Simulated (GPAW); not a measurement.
# Magnetic state of 1 ML Ni on Os(0001), fcc site, 3 substrate layers from several starts

Does 1 ML Ni on Os(0001), fcc site, 3 substrate layers prefer parallel or opposed moments, or none?

Method: PBE; plane waves with GPAW's PAW setups, scalar-relativistic, in GPAW 26.7.0.

This is a report of a sequence of runs, with most program output left out.

**1. Starting point**

The cell holds 4 atoms: 3 Os and 1 Ni. Its edges and angles: a = 2.734 Å, b = 2.734 Å, c = 20.395 Å, α = 90.0°, β = 90.0°, γ = 120.0°. pseudomorphic film on the substrate's lattice, hard-sphere layer spacings, unrelaxed, 14 A of vacuum. Vacuum lies along c.

**2. Start 1: ferro +**

Parallel moments need no larger cell; this start tests for a ferromagnetic state only.

File order1.py:

```python
import json
import numpy as np
from ase import Atoms
from ase.parallel import paropen, parprint
from gpaw import GPAW

atoms = Atoms(['Os', 'Os', 'Os', 'Ni'],
    cell=[[2.7341, 0.0, 0.0],
         [-1.36705, 2.3678, 0.0],
         [0.0, 0.0, 20.394535]],
    scaled_positions=[[0.0, 0.0, 0.343229],
         [0.666667, 0.333333, 0.449133],
         [0.0, 0.0, 0.555036],
         [0.333333, 0.666667, 0.656771]],
    pbc=True,
    magmoms=[0.0, 0.0, 0.0, 1.0])
atoms.calc = GPAW(mode={'name': 'pw', 'ecut': 500},
    xc='PBE',
    kpts={'size': (14, 14, 1), 'gamma': True},
    occupations={'name': 'fermi-dirac', 'width': 0.05},
    convergence={'density': 1e-05, 'energy': 1e-05},
    maxiter=250,
    symmetry={'tolerance': 1e-4},
    txt='order1.txt')
e = atoms.get_potential_energy(force_consistent=True)
res = {'free_energy': e, 'energy_sigma0': atoms.get_potential_energy(), 'fermi_energy': atoms.calc.get_fermi_level()}
res['moments'] = atoms.get_magnetic_moments().tolist()
res['total'] = atoms.get_magnetic_moment()
parprint('site moments (muB):', np.round(res['moments'], 3))
parprint(f"total moment: {res['total']:.3f} muB")
parprint(f'free energy: {e:.6f} eV')
atoms.calc.write('order1.gpw')
with paropen('results.json', 'w') as f:
    json.dump(res, f)
```

On the command line:

```
$ OMP_NUM_THREADS=1 mpirun -n 4 gpaw python order1.py > order1.log
```

The job ended after 43 s (4 MPI ranks of Intel Xeon Platinum 8559C (Emerald Rapids), shared host; peak memory 1 GiB).

Spin moment in the augmentation sphere by atom:

| atom | spin moment in the augmentation sphere (μB) |
| --- | --- |
| Os1 | -0.006 |
| Os2 | -0.028 |
| Os3 | 0.030 |
| Ni4 | 0.435 |

Read from the output:

| Item | Value |
| --- | --- |
| magnetization | 0.4132 μB |
| final state | ferromagnetic |

After 27 cycles the largest moment stands at 0.435 μB.

**3. Run 2 (antiferro q=(0,1/2,0) +-)**

Another pattern of signs weighs the neighbour shells otherwise.

This order needs a doubled cell of 8 atoms. Its mesh is chosen so that both cells sample the same points.

File order2.py:

```python
import json
import numpy as np
from ase import Atoms
from ase.parallel import paropen, parprint
from gpaw import GPAW

atoms = Atoms(['Os', 'Os', 'Os', 'Os', 'Os', 'Os', 'Ni', 'Ni'],
    cell=[[2.7341, 0.0, 0.0],
         [-2.7341, 4.7356, 0.0],
         [0.0, 0.0, 20.394535]],
    scaled_positions=[[0.0, 0.0, 0.343229],
         [0.0, 0.5, 0.343229],
         [0.666667, 0.1666665, 0.449133],
         [0.666667, 0.6666665, 0.449133],
         [0.0, 0.0, 0.555036],
         [0.0, 0.5, 0.555036],
         [0.333333, 0.3333335, 0.656771],
         [0.333333, 0.8333335, 0.656771]],
    pbc=True,
    magmoms=[0.0, 0.0, 0.0, 0.0, 0.0, 0.0, 1.0, -1.0])
atoms.calc = GPAW(mode={'name': 'pw', 'ecut': 500},
    xc='PBE',
    kpts={'size': (14, 7, 1), 'gamma': True},
    occupations={'name': 'fermi-dirac', 'width': 0.05},
    convergence={'density': 1e-05, 'energy': 1e-05},
    maxiter=250,
    symmetry={'tolerance': 1e-4},
    txt='order2.txt')
e = atoms.get_potential_energy(force_consistent=True)
res = {'free_energy': e, 'energy_sigma0': atoms.get_potential_energy(), 'fermi_energy': atoms.calc.get_fermi_level()}
res['moments'] = atoms.get_magnetic_moments().tolist()
res['total'] = atoms.get_magnetic_moment()
parprint('site moments (muB):', np.round(res['moments'], 3))
parprint(f"total moment: {res['total']:.3f} muB")
parprint(f'free energy: {e:.6f} eV')
atoms.calc.write('order2.gpw')
with paropen('results.json', 'w') as f:
    json.dump(res, f)
```

On the command line:

```
$ OMP_NUM_THREADS=1 mpirun -n 4 gpaw python order2.py > order2.log
```

Wall time 9.8 min (4 MPI ranks); peak memory 2.1 GiB; 39 min of CPU time.

Spin moment in the augmentation sphere by atom:

| atom | spin moment in the augmentation sphere (μB) |
| --- | --- |
| Os1 | 0.0000 |
| Os2 | 0.0000 |
| Os3 | 0.0000 |
| Os4 | 0.0000 |
| Os5 | 0.0001 |
| Os6 | -0.0001 |
| Ni7 | -0.0005 |
| Ni8 | 0.0006 |

This step gave:

| Item | Value |
| --- | --- |
| final state | non-magnetic |

It lies 5.74 meV a seeded atom over the first start.

**4. Order 3, typed as no spin polarisation**

This run holds no moments, which gives a state to set the others against.

File nospin.py:

```python
import json
import numpy as np
from ase import Atoms
from ase.parallel import paropen, parprint
from gpaw import GPAW

atoms = Atoms(['Os', 'Os', 'Os', 'Ni'],
    cell=[[2.7341, 0.0, 0.0],
         [-1.36705, 2.3678, 0.0],
         [0.0, 0.0, 20.394535]],
    scaled_positions=[[0.0, 0.0, 0.343229],
         [0.666667, 0.333333, 0.449133],
         [0.0, 0.0, 0.555036],
         [0.333333, 0.666667, 0.656771]],
    pbc=True)
atoms.calc = GPAW(mode={'name': 'pw', 'ecut': 500},
    xc='PBE',
    kpts={'size': (14, 14, 1), 'gamma': True},
    occupations={'name': 'fermi-dirac', 'width': 0.05},
    convergence={'density': 1e-05, 'energy': 1e-05},
    maxiter=250,
    symmetry={'tolerance': 1e-4},
    txt='nospin.txt')
e = atoms.get_potential_energy(force_consistent=True)
res = {'free_energy': e, 'energy_sigma0': atoms.get_potential_energy(), 'fermi_energy': atoms.calc.get_fermi_level()}
parprint(f'free energy: {e:.6f} eV')
atoms.calc.write('nospin.gpw')
with paropen('results.json', 'w') as f:
    json.dump(res, f)
```

On the command line:

```
$ OMP_NUM_THREADS=1 mpirun -n 4 gpaw python nospin.py > nospin.log
```

Elapsed: 19 s, on 4 MPI ranks; peak memory 0.88 GiB.

This step gave:

```
final state : non-magnetic (no spin polarisation)
```

It lies 5.74 meV a seeded atom over the first start.

**5. Energies of the orders**

These are free energies at a smearing of 0.05 eV, so its entropy term is in the differences. They are divided by the number of seeded atoms, so that cells of unlike size compare. Wavevectors q in the names are fractions of the reciprocal vectors of the first run's cell.

Orders:

| start | final state | typed order kept | energy over the lowest (meV a seeded atom) | largest site moment (μB) | net moment (μB a primitive cell) | mesh matched | CPU time (s) |
| --- | --- | --- | --- | --- | --- | --- | --- |
| ferro + | ferromagnetic | yes | 0 | 0.4353 | 0.4132 | yes | 170.2 |
| antiferro q=(0,1/2,0) +- | non-magnetic | no | 5.742 | 5.72e-4 | 6.38e-5 | yes | 2353 |
| no spin polarisation | non-magnetic | - | 5.743 | 0 | 0 | yes | 74.36 |

**6. Outcome**

```yaml
lowest_state_found: ferromagnetic (typed ferro +)
largest_site_moment: 0.435 μB
next_state: non-magnetic, 5.74 meV a seeded atom higher
energy_gained_by_spin_polarisation: 5.74 meV a seeded atom
```

**Reading.** The lowest state found is ferromagnetic, reached from the start ferro +, with moments up to 0.435 μB. Spin polarisation gains little. 1 start left the typed pattern (a sign turned or a seeded moment died), so such an energy belongs to the state reached, not the one typed. This is the lowest of 3 finished starts, no proof of the ground state.

[Logs and program files are shortened in this print: banners, set-up blocks, solver, clock and traceback lines can be left out without a mark of their own.]

[Logs are printed without paths, hosts, clocks, repeated set-up lines and the standing remarks that a program may print on its own settings, such as how far it seeks lower states.]

[Hosts, paths, dates, database ids (printed as entryN), source tags and the programs' standing remarks are cut or masked in the printed files.]

[Where a cell is said to come from a database of computed structures, the database is the Materials Project.]
